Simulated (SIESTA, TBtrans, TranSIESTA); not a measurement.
# two Au(111) faces with their outer planes 3.7 Å apart: electron transport, part 3 of 4

How does two Au(111) faces with their outer planes 3.7 Å apart carry current as the voltage rises? The current runs along the third cell vector; the first and last atoms are layers of the leads.

SIESTA 5.4.2, TranSIESTA 5.4.2 and TBtrans 5.4.2; PBEsol, numerical atomic orbitals (SZP), PseudoDojo norm-conserving files converted to PSML; Green functions with half-infinite leads (the session's first sound run).

So far, transmission at the Fermi level: step 4 (transmission at zero bias) 0.319. Also open channels of the lead: step 4 0.805.

## Step 5: The open system under bias, bias -0.3 V

This step: PBEsol, numerical atomic orbitals (SZP), PseudoDojo norm-conserving files converted to PSML; open system by non-equilibrium Green functions (TranSIESTA 5.4.2).

The lower lead's level is set to -0.15 eV and the upper one's to +0.15 eV. The run starts from the density of the voltage before, since a large jump in bias often fails to converge.

Input file DEV.fdf:

```
SystemLabel DEV
NumberOfAtoms 12
NumberOfSpecies 1
%block ChemicalSpeciesLabel
  1 79 Au
%endblock ChemicalSpeciesLabel
LatticeConstant 1.0 Ang
%block LatticeVectors
  2.948635 0.000000 0.000000
  1.474318 2.553593 0.000000
  0.000000 0.000000 30.183057
%endblock LatticeVectors
AtomicCoordinatesFormat Ang
%block AtomicCoordinatesAndAtomicSpecies
  0.000000 0.000000 1.203775 1
  1.474318 0.851198 3.611326 1
  2.948635 1.702395 6.018877 1
  0.000000 0.000000 8.426427 1
  1.474318 0.851198 10.833978 1
  2.948635 1.702395 13.241528 1
  0.000000 0.000000 16.941528 1
  1.474318 0.851198 19.349079 1
  2.948635 1.702395 21.756630 1
  0.000000 0.000000 24.164180 1
  1.474318 0.851198 26.571731 1
  2.948635 1.702395 28.979282 1
%endblock AtomicCoordinatesAndAtomicSpecies
XC.Functional GGA
XC.Authors PBEsol
PAO.BasisSize SZP
PAO.EnergyShift 0.01 Ry
PAO.SplitNorm 0.15
Mesh.Cutoff 300 Ry
ElectronicTemperature 300 K
Spin non-polarized
MaxSCFIterations 120
SCF.MustConverge true
SCF.DM.Tolerance 0.002
SCF.H.Tolerance 0.03 eV
TS.SCF.DM.Tolerance 0.0001
TS.SCF.H.Tolerance 3.675e-04 Ry
SCF.Mixer.Method Pulay
SCF.Mixer.Weight 0.05
SCF.Mixer.History 4
WriteMullikenPop 1
%block kgrid.MonkhorstPack
  10 0 0 0.0
  0 10 0 0.0
  0 0 2 0.0
%endblock kgrid.MonkhorstPack
%block TS.Elecs
  Left
  Right
%endblock TS.Elecs
%block TS.Elec.Left
  HS ELEC.TSHS
  DM-init bulk
  chemical-potential Left
  semi-inf-direction -A3
  electrode-position 1
  bulk true
  Eta 0.0001 eV
  Out-of-core true
  tbt.Out-of-core false
%endblock TS.Elec.Left
%block TS.Elec.Right
  HS ELEC.TSHS
  DM-init bulk
  chemical-potential Right
  semi-inf-direction +A3
  electrode-position end -1
  bulk true
  Eta 0.0001 eV
  Out-of-core true
  tbt.Out-of-core false
%endblock TS.Elec.Right
%block TS.ChemPots
  Left
  Right
%endblock TS.ChemPots
%block TS.ChemPot.Left
  mu V/2
  contour.eq
    begin
      C-Left
      T-Left
    end
%endblock TS.ChemPot.Left
%block TS.Contour.C-Left
  part circle
  from -130.0 eV + V/2 to -10 kT + V/2
  points 40
  method g-legendre
%endblock TS.Contour.C-Left
%block TS.Contour.T-Left
  part tail
  from prev to inf
  points 10
  method g-fermi
%endblock TS.Contour.T-Left
%block TS.ChemPot.Right
  mu -V/2
  contour.eq
    begin
      C-Right
      T-Right
    end
%endblock TS.ChemPot.Right
%block TS.Contour.C-Right
  part circle
  from -130.0 eV - V/2 to -10 kT - V/2
  points 40
  method g-legendre
%endblock TS.Contour.C-Right
%block TS.Contour.T-Right
  part tail
  from prev to inf
  points 10
  method g-fermi
%endblock TS.Contour.T-Right
TS.Elecs.Neglect.Principal true
TS.Contours.Eq.Pole 2.5 eV
%block TS.Contours.nEq
  neq
%endblock TS.Contours.nEq
%block TS.Contour.nEq.neq
  part line
  from -|V|/2 - 5 kT to |V|/2 + 5 kT
  delta 0.02 eV
  method mid-rule
%endblock TS.Contour.nEq.neq
Diag.ParallelOverK true
SaveElectrostaticPotential true
DM.UseSaveDM true
SolutionMethod transiesta
TS.Voltage -0.3 eV
TS.SCF.dQ.Converge false
TS.Contours.nEq.Eta 0.005 eV
```

Launch:

```console
OMP_NUM_THREADS=1 mpirun -n 4 siesta DEV.fdf > main.scf-0.3.out
```

The log of the run:

```text
[set-up: chosen lines alone; mixer, timer, moment and ruler lines and repeats of a warning are left out throughout]
                           *  WELCOME TO SIESTA  *
reinit: Reading from file DEV.fdf
reinit: System Label: DEV
Semicore shell(s) with  8 electrons included in the valence for Au
# WARNING: This information might be incomplete!
siesta: System type = bulk
initatomlists: Number of atoms, orbitals, and projectors:     12   156   300
redata: Spin configuration                          = none
redata: Mesh Cutoff                                 =   300.0000 Ry
redata: Max. number of SCF Iter                     =      120
Total number of electrons:   228.000000
siesta: k-grid: Number of k-points = 116
Electrode: Left has very few k-points in the semi-infinite direction, at least 20 is recommended.
ts: Voltage                                         =   -0.3000 Volts
ts: Electronic temperature                          =  300.000000 K
ts: Solution method                                 =    BTD
ts:           >> Electrodes <<
ts: >> Left
ts:   Semi-infinite direction for electrode         = negative wrt. E3
ts:   Chemical shift                                =   -0.150000 eV
ts:   Electronic temperature                        =  300.000000 K
ts:   Bulk H, S in electrode region                 =    T
ts: >> Right
ts:   Semi-infinite direction for electrode         = positive wrt. E3
ts:   Chemical shift                                =    0.150000 eV
ts:   Electronic temperature                        =  300.000000 K
ts:   Bulk H, S in electrode region                 =    T
ts:            >> Residual contour <<
ts:    Number of poles                              =   16
ts:    Number of poles                              =   16
ts:          >> Equilibrium contour <<
ts:         >> non-Equilibrium contour <<
 Left principal cell is perfect!
 Right principal cell is perfect!
Attempting to read DM, EDM from TSDE file... Succeeded...
                     *  WELCOME TO TRANSIESTA  *
InitMesh: MESH = 30 x 30 x 320 = 288000
InitMesh: Mesh cutoff (required, used) =   300.000   310.653 Ry
[...]
transiesta: Charge distribution, target =    228.00000
Total charge                  [Q]  :    228.00027
Device                        [D]  :    113.44502
Left                          [E1] :    56.44659
Left                 / device [C1] :     0.55433
Right                         [E2] :    56.44659
Right                / device [C2] :     0.55433
Other                         [O]  :      0.55341
Excess charge                [dQ]  :  2.65133E-04
ts-q:         D        E1        C1        E2        C2         dQ
ts-q:   113.419    56.447     0.549    56.447     0.558 -0.275E-01
[...]
iscf     Eharris(eV)        E_KS(eV)     FreeEng(eV)     dDmax    Ef(eV) dHmax(eV)
ts-scf:    1   -55396.468763   -55397.572422   -55397.572422  0.010490 -3.056797  6.278642
ts-q:   113.467    56.447     0.570    56.447     0.540  0.235E-01
ts-scf:    2   -55388.867164   -55395.721254   -55395.721254  0.022048 -3.056797 14.609549
ts-q:   113.500    56.447     0.556    56.447     0.556  0.584E-01
ts-scf:    3   -55398.428514   -55398.253995   -55398.253995  0.016058 -3.056797  2.278155
ts-q:   113.467    56.447     0.555    56.447     0.556  0.250E-01
ts-scf:    4   -55398.092379   -55398.190394   -55398.190394  0.001177 -3.056797  1.111516
ts-q:   113.449    56.447     0.554    56.447     0.556  0.513E-02
ts-scf:    5   -55398.054193   -55398.135300   -55398.135300  0.001235 -3.056797  0.237966
ts-q:   113.444    56.447     0.553    56.447     0.555 -0.338E-03
ts-scf:    6   -55398.099205   -55398.120851   -55398.120851  0.000413 -3.056797  0.094555
ts-q:   113.445    56.447     0.554    56.447     0.555  0.936E-03
ts-scf:    7   -55398.129042   -55398.124202   -55398.124202  0.000264 -3.056797  0.049196
ts-q:   113.445    56.447     0.554    56.447     0.555  0.431E-03
ts-scf:    8   -55398.121210   -55398.123003   -55398.123003  0.000117 -3.056797  0.022398
ts-q:   113.445    56.447     0.554    56.447     0.555  0.385E-03
ts-scf:    9   -55398.122186   -55398.122641   -55398.122641  0.000166 -3.056797  0.027118
ts-q:   113.445    56.447     0.554    56.447     0.555  0.532E-03
ts-scf:   10   -55398.123478   -55398.122957   -55398.122957  0.000079 -3.056797  0.012999
ts-q:   113.445    56.447     0.554    56.447     0.555  0.320E-03
ts-scf:   11   -55398.121589   -55398.122399   -55398.122399  0.000053 -3.056797  0.008391
ts-q:   113.445    56.447     0.554    56.447     0.555  0.420E-03
ts-scf:   12   -55398.122888   -55398.122581   -55398.122581  0.000039 -3.056797  0.008116
ts-q:   113.445    56.447     0.554    56.447     0.555  0.339E-03
ts-scf:   13   -55398.121842   -55398.122257   -55398.122257  0.000114 -3.056797  0.007063
ts-q:   113.445    56.447     0.554    56.447     0.555  0.354E-03
ts-scf:   14   -55398.122382   -55398.122314   -55398.122314  0.000019 -3.056797  0.004962
SCF Convergence by DM+H criterion
max |DM_out - DM_in|         :     0.0000186953
max |H_out - H_in|      (eV) :     0.0049620067
     Q(TS) - Q(dev)          :     0.0003542026
SCF cycle converged after 14 iterations
[...]
siesta: E_KS(eV) =           -48116.0596
[...]
Max    0.652465    constrained
[...]
Max    0.652465    constrained
[...]
transiesta: Charge distribution, target =    228.00000
Total charge                  [Q]  :    228.00035
Device                        [D]  :    113.44499
Left                          [E1] :    56.44659
Left                 / device [C1] :     0.55408
Right                         [E2] :    56.44659
Right                / device [C2] :     0.55471
Other                         [O]  :      0.55341
Excess charge                [dQ]  :  3.54203E-04
[...]
siesta: Final energy (eV):
siesta:  Band Struct. =   -7878.483209
siesta:       Kinetic =   13800.405862
siesta:       Hartree =   11662.515516
siesta:         Edftu =       0.000000
siesta:       Eso     =       0.000000
siesta:    Ext. field =       0.000000
siesta:         Exch. =   -7659.247521
siesta:         Corr. =    -523.137888
siesta:     Bulk bias =       0.000000
siesta:   Exch.-corr. =   -8182.385409
siesta:  Ion-electron =  -38946.124140
siesta:       Ion-ion =  -26450.471390
siesta:       Ekinion =       0.000000
siesta: D3 dispersion =       0.000000
siesta:         Total =  -48116.059562
ts:         E-dN  =       0.211383
ts:     Band Stru =   -3935.465420
ts:       Kinetic =    6907.419873
ts:      Ion-elec =  -39335.200904
ts:         Total =  -55398.122314
siesta:         Fermi =      -3.056797
siesta: Atomic forces (eV/Ang):
siesta:      1    0.000000    0.000000    0.083243
siesta:      2    0.000254    0.000742   -0.007337
siesta:      3    0.004548    0.013727   -0.337002
siesta:      4   -0.000523   -0.001624    0.106800
siesta:      5   -0.000127   -0.000328   -0.055098
siesta:      6   -0.000141   -0.000691   -0.613511
siesta:      7    0.000054   -0.000017    0.652465
siesta:      8    0.000042    0.000502    0.063560
siesta:      9    0.000394    0.002132   -0.024886
siesta:     10   -0.004220   -0.013664    0.165042
siesta:     11   -0.000282   -0.000781   -0.010304
siesta:     12    0.000000   -0.000000    0.085656
siesta: ----------------------------------------
siesta:    Tot   -0.000001   -0.000003    0.108629
[...]
WARNING: BASIS_ENTHALPY and BASIS_HARRIS_ENTHALPY files are deprecated. They will be removed in future releases.
[...]
Mulliken Atomic Populations:
Atom #   charge [q] valence [e]  Species
     1     0.000012   18.999988  Au
     2    -0.000006   19.000006  Au
     3    -0.000337   19.000337  Au
     4    -0.002192   19.002192  Au
     5    -0.029070   19.029070  Au
     6     0.036066   18.963934  Au
     7     0.028443   18.971557  Au
     8    -0.031416   19.031416  Au
     9    -0.001206   19.001206  Au
    10    -0.000610   19.000610  Au
    11    -0.000049   19.000049  Au
    12     0.000012   18.999988  Au
--------------------
 Total    -0.000354
[...]
Job completed
Job completed
```

It took 49 s on 4 MPI ranks of Arm Neoverse V1, shared host; peak memory 0.7 GiB.

Numbers from this step:

```
excess charge of the open region : 3.54e-4 e
```

Electrostatic, planar mean. Table of potential energy less that at 0 V, bias -0.3 V by z:

| z (Å) | potential energy less that at 0 V, bias -0.3 V (eV) |
| --- | --- |
| 0 | -0.150 |
| 1 | -0.149 |
| 2 | -0.148 |
| 3 | -0.146 |
| 4 | -0.145 |
| 5 | -0.144 |
| 6 | -0.142 |
| 7 | -0.134 |
| 8 | -0.127 |
| 9 | -0.121 |
| 10 | -0.127 |
| 11 | -0.139 |
| 12 | -0.111 |
| 13 | -0.121 |
| 14 | -0.101 |
| 15 | -0.00688 |
| 16 | 0.0925 |
| 17 | 0.120 |
| 18 | 0.111 |
| 19 | 0.133 |
| 20 | 0.129 |
| 21 | 0.117 |
| 22 | 0.122 |
| 23 | 0.134 |
| 24 | 0.145 |
| 25 | 0.146 |
| 26 | 0.147 |
| 27 | 0.148 |
| 28 | 0.149 |
| 29 | 0.150 |
| 30 | 0.151 |

The open region is not held to a fixed charge; it ends 3.5e-4 electron over neutrality, which is small. Between means over 1.5 Å inside either lead (below z = 13.2 and above 16.9 Å) the potential energy changes by 76.2 % of the bias.

## Step 6: Transmission and current under bias, bias -0.3 V

This step: PBEsol, numerical atomic orbitals (SZP), PseudoDojo norm-conserving files converted to PSML; open system by non-equilibrium Green functions (TBtrans 5.4.2).

The transmission is formed anew from the Hamiltonian under bias, and the current is its integral weighted by the difference of the leads' Fermi functions.

Input file TBT.fdf:

```
TS.Voltage -0.3 eV
%block TBT.k
  18 0 0 0.0
  0 18 0 0.0
  0 0 1 0.0
%endblock TBT.k
%block TBT.Contour.line
  from -1.02 eV to 1.02 eV
  delta 0.04 eV
  method mid-rule
%endblock TBT.Contour.line
TBT.T.Bulk true
TBT.DOS.Gf true
TBT.T.Eig 0
TBT.Elecs.Eta 0.0001 eV
%include DEV.fdf
```

Launch:

```console
OMP_NUM_THREADS=1 mpirun -n 4 tbtrans TBT.fdf > main.tbt-0.3.out
```

The log of the run:

```text
[set-up: chosen lines alone; mixer, timer, moment and ruler lines and repeats of a warning are left out throughout]
                           *  WELCOME TO TBtrans  *
reinit: Reading from file TBT.fdf
reinit: System Label: DEV
tbt: Number of transport k-points = 164
tbt: Electronic temperature (reference)             =  300.0000 K
tbt: Voltage                                        =   -0.3000 Volts
tbt:           >> Electrodes <<
tbt: >> Left
tbt:   Chemical shift                               =   -0.150000 eV
tbt:   Electronic temperature                       =  300.000000 K
tbt:   Electrode self-energy imaginary Eta          =  0.1000E-03 eV
tbt: >> Right
tbt:   Chemical shift                               =    0.150000 eV
tbt:   Electronic temperature                       =  300.000000 K
tbt:   Electrode self-energy imaginary Eta          =  0.1000E-03 eV
ts:              >> TBtrans contour <<
 Left principal cell is perfect!
 Right principal cell is perfect!
Region (6): [A]-device
  [ 4 -- 9 ]
  [ 1 -- 3 ]
  [ 4 -- 5 ]
  [ 10 -- 12 ]
  [ 8 -- 9 ]
Region (4): [TRI] device region
tbt: [memory] sum of electrode and sparse: 1.875 MB
tbt: Estimated file size of DEV.TBT.nc: 5.081 MB
[...]
Currents (ensure entire Fermi function window):
Left -> Right, V [V] / I [A]: -.300000     V / -.367305E-05 A
Left -> Right, V [V] / P [W]: -.300000     V / -.559479E-06 W
```

The job ended after 19 s (4 MPI ranks; peak memory 0.17 GiB).

This step gave:

```
transmission at the Fermi level : 0.3170
current                         : -7.35e-6 A, both spins
```

One spin; bias -0.3 V. Table of transmission by energy, zero at the mean Fermi level:

| energy (eV) | transmission |
| --- | --- |
| -1.000 | 0.257 |
| -0.960 | 0.257 |
| -0.880 | 0.260 |
| -0.840 | 0.262 |
| -0.800 | 0.265 |
| -0.720 | 0.271 |
| -0.680 | 0.274 |
| -0.640 | 0.278 |
| -0.560 | 0.284 |
| -0.520 | 0.287 |
| -0.440 | 0.290 |
| -0.400 | 0.280 |
| -0.360 | 0.284 |
| -0.280 | 0.290 |
| -0.240 | 0.294 |
| -0.200 | 0.298 |
| -0.120 | 0.306 |
| -0.080 | 0.310 |
| -0.040 | 0.314 |
| 0.000 | 0.317 |
| 0.040 | 0.320 |
| 0.080 | 0.323 |
| 0.120 | 0.326 |
| 0.160 | 0.327 |
| 0.200 | 0.322 |
| 0.240 | 0.318 |
| 0.280 | 0.321 |
| 0.360 | 0.326 |
| 0.400 | 0.328 |
| 0.440 | 0.326 |
| 0.520 | 0.322 |
| 0.560 | 0.325 |
| 0.640 | 0.332 |
| 0.680 | 0.335 |
| 0.720 | 0.339 |
| 0.800 | 0.346 |
| 0.840 | 0.350 |
| 0.880 | 0.354 |
| 0.960 | 0.362 |
| 1.000 | 0.365 |

The current is -7.35 μA for both spins, so I/V is 0.316 G0. TBtrans prints one spin, half of that. By hand: Landauer's sum over the window from -0.15 to 0.15 eV: T at five even points is 0.303, 0.311, 0.317, 0.323, 0.327, Simpson's rule gives a mean of 0.316, and I ≈ 77.48 µS × 0.316 × -0.3 V = -7.35 μA, with sharp Fermi edges.

## Step 7: The open system under bias, bias -0.6 V

This step: PBEsol, numerical atomic orbitals (SZP), PseudoDojo norm-conserving files converted to PSML; open system by non-equilibrium Green functions (TranSIESTA 5.4.2).

The bias moves on to -0.6 V from the last converged density.

Changes to DEV.fdf since step 5:

```diff
@@ -135,3 +135,3 @@
 SolutionMethod transiesta
-TS.Voltage -0.3 eV
+TS.Voltage -0.6 eV
 TS.SCF.dQ.Converge false
```

Launch:

```console
OMP_NUM_THREADS=1 mpirun -n 4 siesta DEV.fdf > main.scf-0.6.out
```

The log of the run:

```text
[...]
initatomlists: Number of atoms, orbitals, and projectors:     12   156   300
siesta: k-grid: Number of k-points = 116
ts: Voltage                                         =   -0.6000 Volts
Attempting to read DM, EDM from TSDE file... Succeeded...
InitMesh: MESH = 30 x 30 x 320 = 288000
[...]
iscf     Eharris(eV)        E_KS(eV)     FreeEng(eV)     dDmax    Ef(eV) dHmax(eV)
[...]
ts-scf:   12   -55398.065951   -55398.065248   -55398.065248  0.000074 -3.056797  0.008368
ts-q:   113.445    56.447     0.554    56.447     0.555  0.455E-03
[...]
ts-scf:   14   -55398.065462   -55398.065227   -55398.065227  0.000126 -3.056797  0.003667
ts-q:   113.445    56.447     0.554    56.447     0.555  0.506E-03
ts-scf:   15   -55398.065139   -55398.065187   -55398.065187  0.000080 -3.056797  0.002008
[...]
SCF Convergence by DM+H criterion
max |DM_out - DM_in|         :     0.0000801474
max |H_out - H_in|      (eV) :     0.0020078599
     Q(TS) - Q(dev)          :     0.0005061282
SCF cycle converged after 15 iterations
Total charge                  [Q]  :    228.00051
Excess charge                [dQ]  :  5.06128E-04
siesta:         Total =  -48116.002435
siesta:         Fermi =      -3.056797
Job completed
```

The job ended after 57 s (4 MPI ranks; peak memory 0.7 GiB).

Electrostatic, planar mean. Potential energy less that at 0 V, bias -0.6 V against z:

z (Å), potential energy less that at 0 V, bias -0.6 V (eV) and a bar from the least value:
```
        0     -0.300 
        1     -0.298 
        2     -0.295 
        3     -0.293 
        4     -0.290 #
        5     -0.287 #
        6     -0.283 #
        7     -0.266 ##
        8     -0.260 ##
        9     -0.241 ###
       10     -0.248 ###
       11     -0.278 #
       12     -0.217 ####
       13     -0.239 ###
       14     -0.182 ######
       15      0.012 ################
       16      0.190 ########################
       17      0.247 ###########################
       18      0.238 ###########################
       19      0.266 ############################
       20      0.260 ############################
       21      0.240 ###########################
       22      0.248 ###########################
       23      0.274 #############################
       24      0.292 ##############################
       25      0.293 ##############################
       26      0.295 ##############################
       27      0.296 ##############################
       28      0.298 ##############################
       29      0.299 ##############################
       30      0.301 ##############################
```

The open region is not held to a fixed charge; it ends 5.1e-4 electron over neutrality, which is small. Between means over 1.5 Å inside either lead (below z = 13.2 and above 16.9 Å) the potential energy changes by 77.6 % of the bias.

(Part 3 of 4 ends here.)

[Logs are printed without paths, hosts, clocks, repeated set-up lines and the standing remarks that a program may print on its own settings, such as how far it seeks lower states.]

[Hosts, paths, dates, database ids (printed as entryN), source tags and the programs' standing remarks are cut or masked in the printed files.]

[The hand estimate by Mott's formula is printed only where it lies within 25 % of the full integral.]
